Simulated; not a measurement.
**Simulated STM of Pb(110)-(2x1)-Ce, longbridge site**

Aim: Tersoff-Hamann images and vacuum spectra of Pb(110)-(2x1)-Ce, longbridge site.

Program: an electronic-structure code. Level of theory: plane-wave DFT, PBE, built-in PAW, in the first sound run; inputs show where later runs differ. Results are calculated unless marked as measured.

Most raw output is cut from this account.

**1. Starting point**

The cell holds 11 atoms: 10 Pb and 1 Ce. Cell: a = 4.950 Å, b = 7.000 Å, c = 26.572 Å, α = 90.0°, β = 90.0°, γ = 90.0°. Vacuum lies along c.

**2. Relaxing the slab**

The structure is relaxed first, because levels and dipoles at a surface follow the positions of the outer atoms.

The input, input.yaml:

```yaml
crystal:
  lattice:
    - [4.95, 0.0, 0.0]
    - [0.0, 7.0003571337, 0.0]
    - [0.0, 0.0, 26.5721998583]
  atoms:
    - { symbol: Pb, position: [0.0, 0.0, 0.3198831879] }
    - { symbol: Pb, position: [0.0, 0.5, 0.3198831879] }
    - { symbol: Pb, position: [0.5, 0.25, 0.3857448513] }
    - { symbol: Pb, position: [0.5, 0.75, 0.3857448513] }
    - { symbol: Pb, position: [0.0, 0.0, 0.4516065147] }
    - { symbol: Pb, position: [0.0, 0.5, 0.4516065147] }
    - { symbol: Pb, position: [0.5, 0.25, 0.5174681782] }
    - { symbol: Pb, position: [0.5, 0.75, 0.5174681782] }
    - { symbol: Pb, position: [0.0, 0.0, 0.5833298416] }
    - { symbol: Pb, position: [0.0, 0.5, 0.5833298416] }
    - { symbol: Ce, position: [0.5, 0.0, 0.6801168121] }
kpoints:
  mp_grid: { grid: [6, 4, 1] }
hamiltonian:
  xc: pbe
scf:
  occupations: { method: fermi_dirac, width: 0.1 }
  convergence: { dr2_threshold: 1.0e-08 }
efield:
  axis: 3
  dipole_correction: true
  ramp_position: 0.97
  ramp_width: 0.06
relax:
  f_tol: 0.015
  max_steps: 90
  constraints: [{ sites: [0, 1, 2, 3] }]
output:
  write_potential: true
  write_density: true
  volumetric_format: npy
```

Launch:

```sh
$ dft run input.yaml --threads 4 --pin off --max-ram 6144MiB --backend cpu --events-out ev --progress --plain --runs-dir out
```

It took 4.7 min on 4 threads of Arm Neoverse V2, shared host; peak memory 2.2 GiB.

This run has no spin polarisation, although Ce can carry a moment.

The steps of the relaxation:

| step | energy less that of the first step (eV) | largest force component (eV/Å) |
| --- | --- | --- |
| 1 | 0.0000 | 1.1838 |
| 2 | -0.2752 | 1.0986 |
| 3 | -0.5240 | 0.7776 |
| 4 | -0.6563 | 0.3259 |
| 5 | -0.7330 | 0.1672 |
| 6 | -0.7870 | 0.0564 |
| 7 | -0.7969 | 0.0323 |
| 8 | -0.7972 | 0.0369 |
| 9 | -0.7976 | 0.0083 |

The run keeps the 4 symmetry operations that it works with, so distortions that break them were not tested.

The atoms that moved most (Å):

| atom | dx | dy | dz | length |
| --- | --- | --- | --- | --- |
| Ce11 | 0.000 | 0.000 | -1.095 | 1.095 |
| Pb10 | 0.000 | 0.000 | 0.371 | 0.371 |
| Pb9 | 0.000 | 0.000 | -0.318 | 0.318 |
| Pb7 | 0.000 | 0.116 | 0.184 | 0.218 |
| Pb8 | 0.000 | -0.116 | 0.184 | 0.218 |
| Pb5 | 0.000 | 0.000 | -0.145 | 0.145 |
| Pb6 | 0.000 | 0.000 | 0.071 | 0.071 |

Numbers from this step:

```yaml
energy_at_zero_smearing: -125636.7899 eV
work_function_upper_face: 2.481 eV
work_function_lower_face: 3.630 eV
dipole_along_the_normal: 0.2201 e·Å
step_between_the_vacuum_levels: -1.149 eV
```

The relaxation took 9 steps and lowered the energy by 0.80 eV; the largest force on the free atoms ends at 0.0083 eV/Å.

The work function of the upper face is 2.48 eV.

**3. Images and spectra**

This step: plane-wave DFT, PBE, built-in PAW; Tersoff-Hamann images.

In the Tersoff-Hamann model the current follows the density of the states between the Fermi level and the bias, at the tip's place. That density is a faint tail, so the mesh is dense, empty bands are added and converged tightly, and narrow windows give the spectrum.

The input, input.yaml:

```yaml
crystal:
  lattice:
    - [4.95, 0.0, 0.0]
    - [0.0, 7.0003571337, 0.0]
    - [0.0, 0.0, 26.5721998583]
  atoms:
    - { symbol: Pb, position: [0.0, 0.0, 0.3198831879] }
    - { symbol: Pb, position: [0.0, 0.5, 0.3198831879] }
    - { symbol: Pb, position: [0.5, 0.25, 0.3857448513] }
    - { symbol: Pb, position: [0.5, 0.75, 0.3857448513] }
    - { symbol: Pb, position: [0.0, 0.0, 0.446147148] }
    - { symbol: Pb, position: [0.0, 0.5, 0.4542777622] }
    - { symbol: Pb, position: [0.5, 0.2666000793, 0.5244083623] }
    - { symbol: Pb, position: [0.5, 0.7333999207, 0.5244083623] }
    - { symbol: Pb, position: [0.0, 0.0, 0.5713488756] }
    - { symbol: Pb, position: [0.0, 0.5, 0.5972835299] }
    - { symbol: Ce, position: [0.5, 0.0, 0.6389109649] }
kpoints:
  mp_grid: { grid: [12, 10, 1] }
hamiltonian:
  xc: pbe
scf:
  occupations: { method: fermi_dirac, width: 0.05 }
  convergence: { dr2_threshold: 1.0e-09 }
  n_extra_bands: 23
efield:
  axis: 3
  dipole_correction: true
  ramp_position: 0.97
  ramp_width: 0.06
output:
  band_densities:
    - { e_range: [-0.3, 0] }
    - { e_range: [-1.0, 0] }
    - { e_range: [-2.0, 0] }
    - { e_range: [0, 0.3] }
    - { e_range: [0, 1.0] }
    - { e_range: [0, 2.0] }
    - { e_range: [-2.0, -1.8] }
    - { e_range: [-1.8, -1.6] }
    - { e_range: [-1.6, -1.4] }
    - { e_range: [-1.4, -1.2] }
    - { e_range: [-1.2, -1.0] }
    - { e_range: [-1.0, -0.8] }
    - { e_range: [-0.8, -0.6] }
    - { e_range: [-0.6, -0.4] }
    - { e_range: [-0.4, -0.2] }
    - { e_range: [-0.2, 0.0] }
    - { e_range: [0.0, 0.2] }
    - { e_range: [0.2, 0.4] }
    - { e_range: [0.4, 0.6] }
    - { e_range: [0.6, 0.8] }
    - { e_range: [0.8, 1.0] }
    - { e_range: [1.0, 1.2] }
    - { e_range: [1.2, 1.4] }
    - { e_range: [1.4, 1.6] }
    - { e_range: [1.6, 1.8] }
    - { e_range: [1.8, 2.0] }
  band_residual_tolerance: 0.0001
  dos: { projected: true, e_range: [-5, 4] }
  write_potential: true
  write_density: true
  volumetric_format: npy
```

The job ended after 5.7 min (4 threads; peak memory 4.8 GiB; 23 min of CPU time).

This step gave:

```
energy at zero smearing        : -125636.7074 eV
work function, upper face      : 2.465 eV
work function, lower face      : 3.615 eV
dipole along the normal        : 0.2203 e·Å
decay constant at -0.3 V       : 0.7536 Å⁻¹
decay constant at -1 V         : 0.7897 Å⁻¹
decay constant at -2 V         : 0.8107 Å⁻¹
decay constant at +0.3 V       : 0.7838 Å⁻¹
decay constant at +1 V         : 0.6565 Å⁻¹
step between the vacuum levels : -1.151 eV
```

Tip height over the top atom over a1 and a2. Constant current at the density 4.813e-04 e/Å^3, sample bias +0.3 V.

Ten even steps from '_' (2.79 Å) to '@' (3.84 Å):
```
@@@@@@@@@@@@@@@@@@@@@@@@@@@@@@@@@@@@
@@@@@@@@@@@@@@@@@@@@@@@@@@@@@@@@@@@@
%%%%%%@@@@@@@@%%%%%%%%%%@@@@@@@@%%%%
%%%%%%%%%%%%%%%%%%%%%%%%%%%%%%%%%%%%
####################################
************************************
====================================
------------------------------------
::::::::::::::::::::::::::::::::::::
....................................
____________________________________
____________________________________
____________________________________
....................................
::::::::::::::::::::::::::::::::::::
------------------------------------
====================================
************************************
####################################
%%%%%%%%%%%%%%%%%%%%%%%%%%%%%%%%%%%%
%%%%%%@@@@@@@@%%%%%%%%%%@@@@@@@@%%%%
@@@@@@@@@@@@@@@@@@@@@@@@@@@@@@@@@@@@
@@@@@@@@@@@@@@@@@@@@@@@@@@@@@@@@@@@@
@@@@@@@@@@@@@@@@@@@@@@@@@@@@@@@@@@@@
```
Columns: a1 from 0 to 0.944; rows upwards: a2 from 0 to 0.958.

Tip height over the top atom over a1 and a2. Constant current at the density 2.657e-03 e/Å^3, sample bias +1 V.

Ten even steps from '0' (2.29 Å) to '9' (4.03 Å):
```
888999999999999988
888899999999999888
888888999999988888
777788888888888777
666777777877777766
555666667776666655
444455556665555444
333334444444443333
122222333333322222
001111122222111110
000000111111100000
000000000000000000
000000111111100000
001111122222111110
122222333333322222
333334444444443333
444455556665555444
555666667776666655
666777777877777766
777788888888888777
888888999999988888
888899999999999888
888999999999999988
888999999999999988
```
Columns: a1 from 0 to 0.944; rows upwards: a2 from 0 to 0.958.

Tip height over the top atom over a1 and a2. Constant current at the density 2.069e-04 e/Å^3, sample bias -0.3 V.

Ten even steps from '_' (3.08 Å) to '@' (3.73 Å):
```
@@@@@@@@@@@@@@@@@@@@@@@@@@@@@@@@@@@@
@@@@@@@@@@@@@@@@@@@@@@@@@@@@@@@@@@@@
%%%%%%%%%%%%@@@@@@@@@@@@@@%%%%%%%%%%
%%%%%%%%%%%%%%%%%%%%%%%%%%%%%%%%%%%%
####################################
************************************
++++++++++++++++======++++++++++++++
==========------------------========
--------::::::::::::::::::::::------
::::::::......................::::::
............______________..........
..........__________________........
............______________..........
::::::::......................::::::
--------::::::::::::::::::::::------
==========------------------========
++++++++++++++++======++++++++++++++
************************************
####################################
%%%%%%%%%%%%%%%%%%%%%%%%%%%%%%%%%%%%
%%%%%%%%%%%%@@@@@@@@@@@@@@%%%%%%%%%%
@@@@@@@@@@@@@@@@@@@@@@@@@@@@@@@@@@@@
@@@@@@@@@@@@@@@@@@@@@@@@@@@@@@@@@@@@
@@@@@@@@@@@@@@@@@@@@@@@@@@@@@@@@@@@@
```
Columns: a1 from 0 to 0.944; rows upwards: a2 from 0 to 0.958.

Tip height over the top atom over a1 and a2. Constant current at the density 3.682e-04 e/Å^3, sample bias -1 V.

Ten even steps from '_' (3.00 Å) to '@' (3.77 Å):
```
@@@@@@@@@@@@@@@@@@@@@@@@@@@@@@@@@@@@
@@@@@@@@@@@@@@@@@@@@@@@@@@@@@@@@@@@@
%%%%%%%%%%%%%%%%%%%%%%%%%%%%%%%%%%%%
%%%%%%%%%%%%%%%%%%%%%%%%%%%%%%%%%%%%
####################################
************************************
++++++++++++==============++++++++++
========----------------------======
--------::::::::::::::::::::::------
::::::::......................::::::
::..........______________..........
..........__________________........
::..........______________..........
::::::::......................::::::
--------::::::::::::::::::::::------
========----------------------======
++++++++++++==============++++++++++
************************************
####################################
%%%%%%%%%%%%%%%%%%%%%%%%%%%%%%%%%%%%
%%%%%%%%%%%%%%%%%%%%%%%%%%%%%%%%%%%%
@@@@@@@@@@@@@@@@@@@@@@@@@@@@@@@@@@@@
@@@@@@@@@@@@@@@@@@@@@@@@@@@@@@@@@@@@
@@@@@@@@@@@@@@@@@@@@@@@@@@@@@@@@@@@@
```
Columns: a1 from 0 to 0.944; rows upwards: a2 from 0 to 0.958.

Density over a1 and a2. Constant height 3.5 Å over the top atom, sample bias -0.3 V.

Ten even steps from '_' (1.21 × 1e-4 e/Å³) to '@' (2.93 × 1e-4 e/Å³):
```
@@@@@@@@@@@@@@@@@@@@@@@@@@@@@@@@@@@@
%%%%%%@@@@@@@@@@@@@@@@@@@@@@@@@@%%%%
%%%%%%%%%%%%%%%%%%%%%%%%%%%%%%%%%%%%
####################################
************************************
====================================
------------------------------------
::::::::::::::::::::::::::::::::::::
....................................
..........__________________........
..__________________________________
____________________________________
..__________________________________
..........__________________........
....................................
::::::::::::::::::::::::::::::::::::
------------------------------------
====================================
************************************
####################################
%%%%%%%%%%%%%%%%%%%%%%%%%%%%%%%%%%%%
%%%%%%@@@@@@@@@@@@@@@@@@@@@@@@@@%%%%
@@@@@@@@@@@@@@@@@@@@@@@@@@@@@@@@@@@@
@@@@@@@@@@@@@@@@@@@@@@@@@@@@@@@@@@@@
```
Columns: a1 from 0 to 0.944; rows upwards: a2 from 0 to 0.958.

Local density of states 4 A over the top atom against energy, zero at the Fermi level; values in e/(Å³ eV):

| energy (eV) | mean over the cell | over Ce (atom 11) |
| --- | --- | --- |
| -1.90 | 4.6e-6 | 1.2e-5 |
| -1.70 | 1.6e-5 | 3.0e-5 |
| -1.50 | 2.8e-5 | 5.5e-5 |
| -1.30 | 3.4e-5 | 4.4e-5 |
| -1.10 | 2.1e-5 | 3.4e-5 |
| -0.90 | 5.0e-5 | 1.0e-4 |
| -0.70 | 1.7e-4 | 2.8e-4 |
| -0.50 | 1.2e-4 | 1.9e-4 |
| -0.30 | 7.3e-5 | 1.1e-4 |
| -0.10 | 4.2e-4 | 5.7e-4 |
| 0.10 | 6.9e-4 | 0.00128 |
| 0.30 | 7.0e-4 | 0.00100 |
| 0.50 | 0.00175 | 0.00293 |
| 0.70 | 0.00232 | 0.00510 |
| 0.90 | 0.00148 | 0.00350 |
| 1.10 | 0.00231 | 0.00566 |
| 1.30 | 0.00245 | 0.00663 |
| 1.50 | 0.00152 | 0.00353 |
| 1.70 | 5.5e-4 | 8.6e-4 |
| 1.90 | 0.00124 | 0.00266 |

States from -1 to 0 eV. Table of planar mean of the window's density by height over the top atom:

| height over the top atom (Å) | planar mean of the window's density (e/Å³) |
| --- | --- |
| 1.50 | 0.00573 |
| 1.75 | 0.00425 |
| 2.00 | 0.00312 |
| 2.25 | 0.00225 |
| 2.50 | 0.00161 |
| 2.75 | 0.00113 |
| 3.00 | 7.8e-4 |
| 3.25 | 5.4e-4 |
| 3.50 | 3.7e-4 |
| 3.75 | 2.5e-4 |
| 4.00 | 1.7e-4 |
| 4.25 | 1.1e-4 |
| 4.50 | 7.6e-5 |
| 4.75 | 5.0e-5 |
| 5.00 | 3.3e-5 |
| 5.25 | 2.2e-5 |
| 5.50 | 1.4e-5 |
| 5.75 | 9.4e-6 |
| 6.00 | 6.1e-6 |
| 6.25 | 4.0e-6 |
| 6.50 | 2.6e-6 |
| 6.75 | 1.7e-6 |
| 7.00 | 1.1e-6 |
| 7.25 | 7.0e-7 |

Projected DOS per atom over height of the atomic layer and energy from the Fermi level. Layers: Pb2 Pb2 Pb2 Pb2 Pb Pb Ce from below.

Ten even steps from '0' (0.0 states/eV) to '9' (40.4 states/eV), each cell a mean:
```
0000000
0000000
0000000
0000000
0000001
0000001
0000009
0000000
0000000
0000000
0000000
0000000
0000000
0000000
0000000
0000000
0000000
0000000
0000000
0000000
0000000
0000000
```
Columns: height of the atomic layer (Å) from 8.5 to 17.0 (not evenly spaced); rows upwards: energy from the Fermi level (eV) from -4.97 to 2.31.

Band density in the cb plane at fractional x = 0.500, with atoms of Pb and Ce within 0.2 Å of it.

Ten steps, logarithmic in the rise over the least value, from '0' (0.00 Å⁻³) to '9' (0.49 Å⁻³), each cell a mean:
```
00001111100001111111247986310000000000000000
00111111110011111112345554210000000000000000
01111122110112111122233322110000000000000000
11111112211122111122222221110000000000000000
11111111211122112112221111110000000000000000
11111111111122111111111111100000000000000000
11111111110122111111111110000000000000000000
11111111000111111111100000000000000000000000
01111000000011111000000000000000000000000000
01111000000011111000000000000000000000000000
01111100000011111111000000000000000000000000
11111111100112111111111000000000000000000000
11111111111122111111111111000000000000000000
11112111111122212111111111100000000000000000
11111112211122111112222211110000000000000000
11111112211112111122233222110000000000000000
01111122110111111112344433210000000000000000
00011111110011111112346775310000000000000000
00000111100000000111237997310000000000000000
```
Columns run along c (16.0 Å, from fractional 0.32 to 0.92 of the cell), rows up along b (7.0 Å). Atoms in or near the plane, at fractional coordinates: Pb at (0.39, 0.25), Pb at (0.39, 0.75), Pb at (0.52, 0.27), Pb at (0.52, 0.73), Ce at (0.64, 0.00).

Band density in the cb plane at fractional x = 0.500, with atoms of Pb and Ce within 0.2 Å of it.

Ten steps, logarithmic in the rise over the least value, from '0' (0.00 Å⁻³) to '9' (0.61 Å⁻³), each cell a mean:
```
12222222111111222222347987421100000000000000
12222333211122332223345664321100000000000000
22222233321223332333344433211100000000000000
22222333321233232233333332211000000000000000
22223333322233333223332222111000000000000000
22223323321233333222222221110000000000000000
22222233221233222222222211110000000000000000
22223332211123322222221111100000000000000000
22222222111122222222211111000000000000000000
22222222111122222222211111000000000000000000
22222222211122222222221111100000000000000000
22232333211223322222222111100000000000000000
22222323321233332222222211110000000000000000
22223323322233333222222222111000000000000000
22223333322233233233333322111000000000000000
22222333321233322333334332211000000000000000
12222333221123333333345543221100000000000000
12222222211112222223346876421100000000000000
12222222111111111222347997421100000000000000
```
Columns run along c (16.0 Å, from fractional 0.32 to 0.92 of the cell), rows up along b (7.0 Å). Atoms in or near the plane, at fractional coordinates: Pb at (0.39, 0.25), Pb at (0.39, 0.75), Pb at (0.52, 0.27), Pb at (0.52, 0.73), Ce at (0.64, 0.00).

[end of part 1 of 2]

[Logs are printed without paths, hosts, clocks, repeated set-up lines and the standing remarks that a program may print on its own settings, such as how far it seeks lower states.]

[Hosts, paths, dates, database ids (printed as entryN), source tags and the programs' standing remarks are cut or masked in the printed files.]
